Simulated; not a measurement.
# I on Nb(110), longbridge start, 2x2 cell: photoemission fingerprints, part 2 of 4

What would XPS and UPS show for I on Nb(110), longbridge start, 2x2 cell?

DFT, PBE, plane-wave PAW, default files, scalar-relativistic.

So far, work function, upper face (eV): step 2 (the clean face) 4.48.

## (3) Relaxation

System of this step: Nb16I. The cell holds 17 atoms: 1 I and 16 Nb. Its edges and angles: a = 6.620 Å, b = 5.733 Å, c = 23.822 Å, α = 90.0°, β = 90.0°, γ = 54.7°. It derives from Nb. How the cell was made: adsorbate; added: I; site: longbridge; coverage 0.25 monolayer; cell: 2x2; on one face. Regions: ad, 1 atom (1 I); L1, 4 atoms (4 Nb); L2, 4 atoms (4 Nb); L3, 4 atoms (4 Nb); rest, 4 atoms (4 Nb). Vacuum lies along c.

The cut or typed positions aren't at rest, and spectra shift with geometry, so the relaxation comes first. 8 atoms are held to stand for the bulk. A dipole correction cancels the field between unlike faces.

Contents of input.yaml:

```yaml
crystal:
  lattice:
    - [6.62, 0.0, 0.0]
    - [3.31, 4.6810468915, 0.0]
    - [0.0, 0.0, 23.8215703372]
  atoms:
    - { symbol: I, position: [0.252510286, 0.0, 0.685159295] }
    - { symbol: Nb, position: [0.0, 0.0, 0.609597526] }
    - { symbol: Nb, position: [0.5, 0.0, 0.609597526] }
    - { symbol: Nb, position: [0.0, 0.5, 0.609597526] }
    - { symbol: Nb, position: [0.5, 0.5, 0.609597526] }
    - { symbol: Nb, position: [0.75, 0.5, 0.511345252] }
    - { symbol: Nb, position: [0.25, 0.5, 0.511345252] }
    - { symbol: Nb, position: [0.75, 0.0, 0.511345252] }
    - { symbol: Nb, position: [0.25, 0.0, 0.511345252] }
    - { symbol: Nb, position: [0.0, 0.0, 0.413092979] }
    - { symbol: Nb, position: [0.5, 0.0, 0.413092979] }
    - { symbol: Nb, position: [0.0, 0.5, 0.413092979] }
    - { symbol: Nb, position: [0.5, 0.5, 0.413092979] }
    - { symbol: Nb, position: [0.75, 0.5, 0.314840705] }
    - { symbol: Nb, position: [0.25, 0.5, 0.314840705] }
    - { symbol: Nb, position: [0.75, 0.0, 0.314840705] }
    - { symbol: Nb, position: [0.25, 0.0, 0.314840705] }
kpoints:
  mp_grid: { grid: [6, 6, 1] }
scf:
  occupations: { method: fermi_dirac, width: 0.05 }
  n_extra_bands: 14
hamiltonian:
  xc: pbe
  pseudopotentials: { kind: paw }
output:
  forces: true
  write_potential: true
  volumetric_format: []
efield:
  axis: 3
  dipole_correction: true
relax:
  f_tol: 0.03
  max_steps: 45
  constraints: [{ sites: [9, 10, 11, 12, 13, 14, 15, 16] }]
```

The run is started by

```
dft run input.yaml --threads 8 --pin off --max-ram 20480MiB --backend cpu --events-out ev --progress --plain --runs-dir out
```

Numbers of over 12 decimals in the logs are rounded to 6 here.

What it wrote:

```text
[...]
Crystal: 17 atoms, lattice volume = 738.195 Å³
Basis set: ecut = 420 eV, 14467 PW (Γ), exchange–correlation on 90×80×320 points (8 copies of the dense FFT grid, shifted against one another)
Bands: 127, of which v1, the nominal top of the filled ones, is band 113 counted from 1 (112 counted from 0)
Symmetry: 2 space group operations
[...]
k-points: 13 of 36 (time reversal used)
[...]
SCF iter   1: F=—  HF=-80343.005022 eV  |F-HF|=—  |Δ(HF+E_count)|=         —  Δρ=1.20e-2  dr2=2.61e1  ethr=1.77e-3  p=0.037 e·Å  D=9.12e-3 V/Å  ΔV_dip=-0.22 eV  dr2_dipole=5.96e0  V_vac-E_F(+/−)=4.52/4.73 eV  ⟨swp⟩=9.5  Hψ=7919  notcnv=0  defer=1
[...]
SCF iter   6: F=-80342.331443 eV  HF=-80342.331448 eV  |F-HF|=5.33e-6  |Δ(HF+E_count)|=   2.74e-5  Δρ=4.07e-5  dr2=1.82e-5  ethr=1.00e-8  p=0.130 e·Å  D=3.18e-2 V/Å  ΔV_dip=-0.76 eV  dr2_dipole=2.77e-7  V_vac-E_F(+/−)=3.76/4.52 eV  ⟨swp⟩=13.2  Hψ=18036  notcnv=0
SCF 1 converged in 6 iterations: F = -80342.331443 eV  dr2 = 1.82e-5
[...]
relax step   1: F+E_penalty+E_count = -80342.33144252 eV  Δ(F+E_penalty+E_count) = +0.000e0 eV  max|allowed force component| = 6.893e0 eV/Å  Δτ_max = 0.0000 Å  (6 SCF iters, dr2 threshold 2.25e-5 eV, accepted)
[...]
SCF iter   5: F=-80343.769865 eV  HF=-80343.769876 eV  |F-HF|=1.09e-5  |Δ(HF+E_count)|=   1.98e-5  Δρ=8.42e-5  dr2=6.17e-5  ethr=4.44e-8  p=0.124 e·Å  D=3.04e-2 V/Å  ΔV_dip=-0.72 eV  dr2_dipole=9.04e-8  V_vac-E_F(+/−)=3.81/4.53 eV  ⟨swp⟩=13.5  Hψ=19090  notcnv=0
SCF 2 converged in 5 iterations: F = -80343.769865 eV  dr2 = 6.17e-5
relax step   2: F+E_penalty+E_count = -80343.76986523 eV  Δ(F+E_penalty+E_count) = -1.438e0 eV  max|allowed force component| = 1.318e0 eV/Å  Δτ_max = 0.1954 Å  (5 SCF iters, dr2 threshold 1.00e-4 eV, accepted)
[...]
SCF iter   6: F=-80343.889388 eV  HF=-80343.889388 eV  |F-HF|=1.56e-7  |Δ(HF+E_count)|=   2.81e-5  Δρ=2.38e-5  dr2=6.51e-6  ethr=2.25e-8  p=0.108 e·Å  D=2.64e-2 V/Å  ΔV_dip=-0.63 eV  dr2_dipole=1.01e-7  V_vac-E_F(+/−)=3.90/4.53 eV  ⟨swp⟩=14.1  Hψ=17920  notcnv=0
SCF 3 converged in 6 iterations: F = -80343.889388 eV  dr2 = 6.51e-6
relax step   3: F+E_penalty+E_count = -80343.88938819 eV  Δ(F+E_penalty+E_count) = -1.195e-1 eV  max|allowed force component| = 3.283e-1 eV/Å  Δτ_max = 0.2000 Å  (6 SCF iters, dr2 threshold 1.00e-4 eV, accepted)
[...]
relax step   4: F+E_penalty+E_count = -80343.91440119 eV  Δ(F+E_penalty+E_count) = -2.501e-2 eV  max|allowed force component| = 1.644e-1 eV/Å  Δτ_max = 0.0513 Å  (6 SCF iters, dr2 threshold 6.73e-6 eV, accepted)
[...]
relax step   5: F+E_penalty+E_count = -80343.92292131 eV  Δ(F+E_penalty+E_count) = -8.520e-3 eV  max|allowed force component| = 5.037e-2 eV/Å  Δτ_max = 0.0290 Å  (6 SCF iters, dr2 threshold 1.69e-6 eV, accepted)
[...]
relax step   6: F+E_penalty+E_count = -80343.92280751 eV  Δ(F+E_penalty+E_count) = +1.138e-4 eV  max|allowed force component| = 7.109e-2 eV/Å  Δτ_max = 0.0167 Å  (6 SCF iters, rejected (line search))
[...]
relax step   7: F+E_penalty+E_count = -80343.92292156 eV  Δ(F+E_penalty+E_count) = -2.508e-7 eV  max|allowed force component| = 5.039e-2 eV/Å  Δτ_max = 0.0000 Å  (6 SCF iters, accepted)
[...]
relax step   8: F+E_penalty+E_count = -80343.92281206 eV  Δ(F+E_penalty+E_count) = +1.095e-4 eV  max|allowed force component| = 7.057e-2 eV/Å  Δτ_max = 0.0168 Å  (6 SCF iters, rejected (line search))
SCF iter   1: F=—  HF=-80343.924423 eV  |F-HF|=—  |Δ(HF+E_count)|=         —  Δρ=4.08e-4  dr2=2.62e-3  ethr=1.32e-5  p=0.106 e·Å  D=2.59e-2 V/Å  ΔV_dip=-0.62 eV  dr2_dipole=3.41e-4  V_vac-E_F(+/−)=3.91/4.53 eV  ⟨swp⟩=2.1  Hψ=2810  notcnv=0  defer=11
[...]
SCF iter   6: F=-80343.923733 eV  HF=-80343.923733 eV  |F-HF|=2.13e-8  |Δ(HF+E_count)|=   2.89e-8  Δρ=1.80e-6  dr2=5.77e-8  ethr=4.44e-11  p=0.106 e·Å  D=2.61e-2 V/Å  ΔV_dip=-0.62 eV  dr2_dipole=1.82e-11  V_vac-E_F(+/−)=3.91/4.53 eV  ⟨swp⟩=10.3  Hψ=14297  notcnv=0
SCF 9 converged in 6 iterations: F = -80343.923733 eV  dr2 = 5.77e-8
relax step   9: F+E_penalty+E_count = -80343.92373309 eV  Δ(F+E_penalty+E_count) = -8.115e-4 eV  max|allowed force component| = 1.422e-2 eV/Å  Δτ_max = 0.0076 Å  (6 SCF iters, accepted)
NSCF: frozen V_eff on 13 k-points
[...]
SCF converged after 6 iterations
Free energy (F): -80343.923733 eV
[...]
Internal energy: -80343.756726 eV  (E = F + TS)
E sigma→0 (E₀):  -80343.840230 eV
Entropy (-TS):   -0.167007 eV (-9.824 meV/atom)
Fermi energy:    5.151991 eV
Dipole field:    D = 0.026107 V/Å  (p = 0.106506 e·Å, saw-weighted, corrected)
Work function:   Φ+ = 3.9060 eV   Φ− = 4.5279 eV
[...]
--- Forces (eV/Å), atoms counted from 1 ---
  atom   1  I      0.00179663     0.00000000     0.00193137
  atom   2  Nb    -0.00150133     0.00000000     0.00346026
  atom   3  Nb     0.01422266     0.00000000     0.00643118
  atom   4  Nb    -0.00776150     0.00270847    -0.00436812
  atom   5  Nb    -0.00776150    -0.00270847    -0.00436812
  atom   6  Nb    -0.00450524    -0.01186949     0.00375225
  atom   7  Nb    -0.00450524     0.01186949     0.00375225
  atom   8  Nb     0.00987430     0.00000000    -0.00278561
  atom   9  Nb    -0.00178092     0.00000000     0.00011612
  atom  10  Nb     0.09644209     0.00000000    -0.47712142
  atom  11  Nb    -0.09573168     0.00000000    -0.47727545
  atom  12  Nb     0.00086698    -0.01010304    -0.32142983
  atom  13  Nb     0.00086698     0.01010304    -0.32142983
  atom  14  Nb    -0.00012566     0.00000811     0.37116797
  atom  15  Nb    -0.00012566    -0.00000811     0.37116797
  atom  16  Nb     0.00006091     0.00000000     0.38429868
  atom  17  Nb    -0.00038276     0.00000000     0.46277840
  max |Σ_I F_I| component: 7.81e-5 eV/Å
--- Band table (eV; the first three rows and the last of 13) ---
  k-point 0: bands = [... 109 lower, 5.3592, 5.3695, 5.4433, 5.5735, 5.7716, 5.9520, 6.6629, 6.6788, ... 10 higher]
  k-point 1: bands = [... 109 lower, 5.3578, 5.3630, 5.3801, 5.5043, 5.6310, 5.6343, 6.0748, 6.0766, ... 10 higher]
  k-point 2: bands = [... 109 lower, 5.0814, 5.1157, 5.2393, 5.2648, 5.3504, 5.3892, 5.5158, 5.5952, ... 10 higher]
  k-point 12: bands = [... 109 lower, 4.6001, 4.6377, 4.6452, 4.8333, 4.9081, 4.9775, 5.0748, 5.1376, ... 10 higher]
--- Relaxed structure (9 steps of the walk, 7 accepted, 0 SCFs on fresh bases) ---
  F+E_penalty+E_count = -80343.92373309 eV   max|allowed force component| = 1.422e-2 eV/Å
  atoms:
    - { symbol: I, position: [0.249947, 0.0, 0.701328] }
    - { symbol: Nb, position: [-0.016785, 0.0, 0.607059] }
    - { symbol: Nb, position: [0.516790, 0.0, 0.607056] }
    - { symbol: Nb, position: [-0.00401598, 0.508481, 0.606119] }
    - { symbol: Nb, position: [0.504465, 0.491519, 0.606119] }
    - { symbol: Nb, position: [0.750024, 0.500188, 0.511925] }
    - { symbol: Nb, position: [0.250212, 0.499812, 0.511925] }
    - { symbol: Nb, position: [0.749973, 0.0, 0.508396] }
    - { symbol: Nb, position: [0.250053, 0.0, 0.512861] }
    - { symbol: Nb, position: [0.0, 0.0, 0.413093] }
    - { symbol: Nb, position: [0.5, 0.0, 0.413093] }
    - { symbol: Nb, position: [2.7755575615628914e-17, 0.500000, 0.413093] }
    - { symbol: Nb, position: [0.500000, 0.500000, 0.413093] }
    - { symbol: Nb, position: [0.75, 0.500000, 0.314841] }
    - { symbol: Nb, position: [0.25, 0.500000, 0.314841] }
    - { symbol: Nb, position: [0.750000, 0.0, 0.314841] }
    - { symbol: Nb, position: [0.25, 0.0, 0.314841] }
```

Wall time 2.1 min (8 threads of Arm Neoverse V2, shared host); peak memory 3.7 GiB; 17 min of CPU time.

The steps of the relaxation:

| step | energy less that of the first step (eV) | largest force component (eV/Å) |
| --- | --- | --- |
| 1 | 0.0000 | 6.8929 |
| 2 | -1.4384 | 1.3181 |
| 3 | -1.5579 | 0.3283 |
| 4 | -1.5830 | 0.1644 |
| 5 | -1.5915 | 0.0504 |
| 6 | -1.5914 | 0.0711 |
| 7 | -1.5915 | 0.0504 |
| 8 | -1.5914 | 0.0706 |
| 9 | -1.5923 | 0.0142 |

Relaxation steps 6, 8 were tried and not accepted.

The run keeps the 2 symmetry operations that it works with, so distortions that break them were not tested.

The atoms that moved most (Å):

| atom | dx | dy | dz | length |
| --- | --- | --- | --- | --- |
| I1 | -0.017 | 0.000 | 0.385 | 0.386 |
| Nb3 | 0.111 | 0.000 | -0.061 | 0.127 |
| Nb2 | -0.111 | 0.000 | -0.060 | 0.127 |
| Nb5 | 0.001 | -0.040 | -0.083 | 0.092 |
| Nb4 | 0.001 | 0.040 | -0.083 | 0.092 |
| Nb8 | 0.000 | 0.000 | -0.070 | 0.070 |
| Nb9 | 0.000 | 0.000 | 0.036 | 0.036 |
| Nb7 | 0.001 | -0.001 | 0.014 | 0.014 |

The relaxed structure:

```cif
data_structure
_symmetry_space_group_name_H-M 'P 1'
_symmetry_Int_Tables_number 1
_cell_length_a 6.6200
_cell_length_b 5.7331
_cell_length_c 23.8216
_cell_angle_alpha 90.000
_cell_angle_beta 90.000
_cell_angle_gamma 54.736
_cell_volume 738.20
loop_
_atom_site_label
_atom_site_type_symbol
_atom_site_fract_x
_atom_site_fract_y
_atom_site_fract_z
_atom_site_occupancy
I1 I 0.24995 0.00000 0.70133 1
Nb2 Nb 0.98321 0.00000 0.60706 1
Nb3 Nb 0.51679 0.00000 0.60706 1
Nb4 Nb 0.99598 0.50848 0.60612 1
Nb5 Nb 0.50446 0.49152 0.60612 1
Nb6 Nb 0.75002 0.50019 0.51193 1
Nb7 Nb 0.25021 0.49981 0.51193 1
Nb8 Nb 0.74997 0.00000 0.50840 1
Nb9 Nb 0.25005 0.00000 0.51286 1
Nb10 Nb 0.00000 0.00000 0.41309 1
Nb11 Nb 0.50000 0.00000 0.41309 1
Nb12 Nb 0.00000 0.50000 0.41309 1
Nb13 Nb 0.50000 0.50000 0.41309 1
Nb14 Nb 0.75000 0.50000 0.31484 1
Nb15 Nb 0.25000 0.50000 0.31484 1
Nb16 Nb 0.75000 0.00000 0.31484 1
Nb17 Nb 0.25000 0.00000 0.31484 1
```

Numbers from this step:

```
free energy               : -80343.9237 eV
energy at zero smearing   : -80343.8402 eV
smearing term TS          : 0.1670 eV
Fermi energy              : 5.152 eV
symmetry operations       : 2
work function, upper face : 3.906 eV
work function, lower face : 4.528 eV
```

The relaxation ends 94 meV an atom lower, with a largest force component of 0.014 eV/Å on the free atoms. For the work function, upper face, step 2 gave 4.48 eV; this run, with 17 atoms, gives 3.91 eV (-13 %).

## (4) Bands by layer

This is the main run. States are solved along the surface zone's path and weighed by where they lie along the normal, since photoemission sees the top layers. The cell holds 4 small cells, so the bands are unfolded.

Contents of input.yaml:

```yaml
crystal:
  lattice:
    - [6.62, 0.0, 0.0]
    - [3.31, 4.6810468915, 0.0]
    - [0.0, 0.0, 23.8215703372]
  atoms:
    - { symbol: I, position: [0.2499466349, 0.0, 0.7013275292] }
    - { symbol: Nb, position: [-0.0167854968, 0.0, 0.6070586899] }
    - { symbol: Nb, position: [0.5167901812, 0.0, 0.6070562607] }
    - { symbol: Nb, position: [-0.0040159797, 0.5084806317, 0.6061192133] }
    - { symbol: Nb, position: [0.5044646521, 0.4915193683, 0.6061192133] }
    - { symbol: Nb, position: [0.7500240526, 0.5001878157, 0.5119253956] }
    - { symbol: Nb, position: [0.2502118683, 0.4998121843, 0.5119253956] }
    - { symbol: Nb, position: [0.7499731743, 0.0, 0.5083960425] }
    - { symbol: Nb, position: [0.2500526337, 0.0, 0.5128607801] }
    - { symbol: Nb, position: [0.0, 0.0, 0.413092979] }
    - { symbol: Nb, position: [0.5, 0.0, 0.413092979] }
    - { symbol: Nb, position: [0.0, 0.5, 0.413092979] }
    - { symbol: Nb, position: [0.5, 0.5, 0.413092979] }
    - { symbol: Nb, position: [0.75, 0.5, 0.314840705] }
    - { symbol: Nb, position: [0.25, 0.5, 0.314840705] }
    - { symbol: Nb, position: [0.75, 0.0, 0.314840705] }
    - { symbol: Nb, position: [0.25, 0.0, 0.314840705] }
kpoints:
  mp_grid: { grid: [8, 8, 1] }
scf:
  occupations: { method: fermi_dirac, width: 0.05 }
  n_extra_bands: 21
hamiltonian:
  xc: pbe
  pseudopotentials: { kind: paw }
output:
  forces: true
  write_potential: true
  volumetric_format: []
  dos:
    projected:
      site_lists:
        adsorbate: [0]
        layer_1: [1, 2, 3, 4]
        layer_2: [5, 6, 7, 8]
        layer_3: [9, 10, 11, 12]
        other_layers: [13, 14, 15, 16]
    de: 0.05
    e_range: [-30, 12]
    method: { smearing: { sigma: 0.15, scheme: gaussian } }
  eigenstates:
    kpoints:
      - [0.0, 0.0, 0.0]
      - [-0.125, 0.0, 0.0]
      - [-0.25, 0.0, 0.0]
      - [-0.375, 0.0, 0.0]
      - [0.5, 0.0, 0.0]
      - [0.375, 0.0, 0.0]
      # [... 20 more points ...]
      - [-0.14285714, 0.14285714, 0.0]
      - [-0.07142857, 0.07142857, 0.0]
    e_range: [-8.0, 4.0]
    unfold:
      supercell_matrix: [[2, 0, 0], [0, 2, 0], [0, 0, 1]]
      layers:
        axis: 3
        edges: [0.146926, 0.438034, 0.438134, 0.561166, 0.561266, 0.869241]
efield:
  axis: 3
  dipole_correction: true
```

What it wrote:

```text
[...]
Crystal: 17 atoms, lattice volume = 738.195 Å³
Basis set: ecut = 420 eV, 14467 PW (Γ), exchange–correlation on 90×80×320 points (8 copies of the dense FFT grid, shifted against one another)
Bands: 134, of which v1, the nominal top of the filled ones, is band 113 counted from 1 (112 counted from 0)
Symmetry: 2 space group operations
[...]
k-points: 21 of 64 (time reversal used)
[...]
SCF iter   1: F=—  HF=-80344.413911 eV  |F-HF|=—  |Δ(HF+E_count)|=         —  Δρ=1.11e-2  dr2=2.02e1  ethr=1.77e-3  p=0.081 e·Å  D=1.99e-2 V/Å  ΔV_dip=-0.48 eV  dr2_dipole=3.56e0  V_vac-E_F(+/−)=4.28/4.76 eV  ⟨swp⟩=9.3  Hψ=12952  notcnv=0  defer=23
[...]
SCF iter   8: F=-80343.885307 eV  HF=-80343.885307 eV  |F-HF|=3.36e-8  |Δ(HF+E_count)|=   1.59e-7  Δρ=1.78e-6  dr2=6.35e-8  ethr=4.44e-11  p=0.108 e·Å  D=2.65e-2 V/Å  ΔV_dip=-0.63 eV  dr2_dipole=2.67e-9  V_vac-E_F(+/−)=3.90/4.53 eV  ⟨swp⟩=27.1  Hψ=25391  notcnv=0
WARN: efield: at this solve's end the planar-averaged density reaches 1.74e-5 e/Å³ inside the ramp window [0.9161, 0.1001] (bound 1e-5 e/Å³); by the running means of the window's planes the mean density over a ramp is at most 1.68e-5 e/Å³, which is held to the bound (the quickstart, § The vacuum guard, A window that rings); the window's nearer edge stands 5.12 Å from this solve's nearest atom along the axis. Its work [...]
SCF 1 converged in 8 iterations: F = -80343.885307 eV  dr2 = 6.35e-8
[...]
efield: sawtooth ramp at fractional position 0.9581 (kept from the solve that this one continues, or follows in the run), width 0.1000; the density the first Hamiltonian is built on has a dipole p = 0.108 e·Å; the dipole correction subtracts the counter field D = 2.65e-2 V/Å, which shifts the + side's vacuum level by -0.63 eV against the − side's; the planar-averaged density in the ramp window peaks in size at 1.7e-5 e/Å³
[...]
SCF converged after 8 iterations
Free energy (F): -80343.885307 eV
[...]
Internal energy: -80343.707647 eV  (E = F + TS)
E sigma→0 (E₀):  -80343.796477 eV
Entropy (-TS):   -0.177661 eV (-10.451 meV/atom)
Fermi energy:    5.158299 eV
Dipole field:    D = 0.026446 V/Å  (p = 0.107887 e·Å, saw-weighted, corrected)
Work function:   Φ+ = 3.9031 eV   Φ− = 4.5329 eV
[...]
Vacuum region:   at the solve's end the planar-averaged density reaches 1.74e-5 e/Å³ inside the ramp window [0.9161, 0.1001] (bound 1e-5 e/Å³); by the running means of the window's planes the mean density over a ramp is at most 1.68e-5 e/Å³, which is held to the bound (the quickstart, § The vacuum guard, A window that rings)
[...]
--- Forces (eV/Å), atoms counted from 1 ---
  atom   1  I      0.00176020     0.00000000     0.00262264
  atom   2  Nb    -0.01738513     0.00000000    -0.02120487
  atom   3  Nb     0.02985814     0.00000000    -0.01846219
  atom   4  Nb    -0.00756390     0.01901219     0.00371102
  atom   5  Nb    -0.00756390    -0.01901219     0.00371102
  atom   6  Nb    -0.00446343    -0.01173331     0.01762114
  atom   7  Nb    -0.00446343     0.01173331     0.01762114
  atom   8  Nb     0.00989706     0.00000000     0.01709579
  atom   9  Nb    -0.00181974     0.00000000     0.01133164
  atom  10  Nb     0.09142444     0.00000000    -0.47147930
  atom  11  Nb    -0.09071814     0.00000000    -0.47141633
  atom  12  Nb     0.00084979    -0.02140774    -0.33383584
  atom  13  Nb     0.00084979     0.02140774    -0.33383584
  atom  14  Nb    -0.00009219    -0.00000360     0.36503387
  atom  15  Nb    -0.00009219     0.00000360     0.36503387
  atom  16  Nb     0.00005704     0.00000000     0.39821348
  atom  17  Nb    -0.00053482     0.00000000     0.44840944
  max |Σ_I F_I| component: 1.71e-4 eV/Å
--- Band table (eV; the first three rows and the last of 21) ---
  k-point 0: bands = [... 109 lower, 5.3635, 5.3713, 5.4452, 5.5787, 5.7747, 5.9566, 6.6676, 6.6832, ... 17 higher]
  k-point 1: bands = [... 109 lower, 5.3710, 5.3820, 5.4300, 5.4714, 5.6935, 5.7839, 6.2888, 6.3169, ... 17 higher]
  k-point 2: bands = [... 109 lower, 5.1769, 5.2268, 5.2578, 5.3231, 5.5326, 5.5887, 5.6455, 5.8005, ... 17 higher]
  k-point 20: bands = [... 109 lower, 4.5546, 4.5573, 4.7055, 4.7105, 4.8496, 4.9869, 5.0928, 5.0988, ... 17 higher]
```

Elapsed: 1.8 min, on 8 threads; peak memory 5.5 GiB.

In the SCF lines HF is the Harris–Foulkes energy and dr2 the Hartree energy of the density residual, in eV; the loop may stop once dr2 is under the threshold and the program's other checks hold. Hψ counts applications of the Hamiltonian.

This step gave:

```
free energy                                    : -80343.8853 eV
energy at zero smearing                        : -80343.7965 eV
smearing term TS                               : 0.1777 eV
Fermi energy                                   : 5.158 eV
share of occupied states in no projected shell : 0.0075 of the occupied states in the window
DOS at the Fermi level                         : 21.60 states/eV/cell
work function, upper face                      : 3.903 eV
work function, lower face                      : 4.533 eV
```

A(k,E), total over k along the path and E. Zero: Fermi level.

Values in eV⁻¹, 12 rows by 16 columns, each cell a mean:
```
1.45 0.99 1.45 1.97 3.67 2.76 1.91 1.30 1.17 1.48 2.05 2.80 1.95 1.43 1.43 1.67
1.48 1.06 2.61 3.35 4.20 2.39 0.75 1.57 1.03 2.88 3.38 2.02 1.39 2.38 2.23 1.50
1.53 3.31 3.78 3.68 4.67 1.57 1.48 1.69 3.67 3.75 3.84 4.70 2.91 1.94 2.56 1.66
1.99 3.64 2.87 2.19 2.22 2.11 1.60 2.26 3.73 2.64 2.27 3.19 3.50 2.94 3.37 1.99
2.93 1.71 1.34 1.28 0.89 1.76 1.49 2.73 1.52 1.35 1.18 1.29 3.14 4.08 3.76 3.10
2.30 2.17 1.20 0.50 1.71 3.28 2.47 2.28 2.11 0.92 0.57 1.79 2.99 2.86 2.37 2.37
2.25 1.80 1.67 1.74 1.53 1.83 3.34 2.24 1.63 1.76 1.77 1.42 0.70 0.40 0.53 2.02
0.91 0.97 1.20 1.36 1.12 0.74 1.04 0.88 1.04 1.23 1.32 1.08 0.65 0.60 0.64 0.88
0.28 0.52 1.16 1.05 0.89 0.38 0.30 0.30 0.65 1.17 1.11 0.77 0.34 0.32 0.29 0.26
0.10 0.08 0.37 0.91 0.15 0.08 0.11 0.10 0.09 0.52 0.80 0.13 0.06 0.06 0.06 0.10
0.04 0.04 0.07 0.10 0.05 0.04 0.04 0.04 0.04 0.07 0.09 0.05 0.03 0.03 0.03 0.04
0.02 0.03 0.03 0.04 0.03 0.02 0.03 0.02 0.03 0.04 0.04 0.03 0.02 0.02 0.02 0.02
```
Columns: k along the path (Å⁻¹) from 0 to 5.89 (not evenly spaced); rows upwards: E (eV) from -7.7 to 1.71.

[end of part 2 of 4]

[Logs are printed without paths, hosts, clocks, repeated set-up lines and the standing remarks that a program may print on its own settings, such as how far it seeks lower states.]

[Hosts, paths, dates, database ids (printed as entryN), source tags and the programs' standing remarks are cut or masked in the printed files.]

[Maps of the electrostatic potential energy from the program leave out the sawtooth potential of an applied field or a dipole correction, so their vacuum need not be flat; work functions include it.]
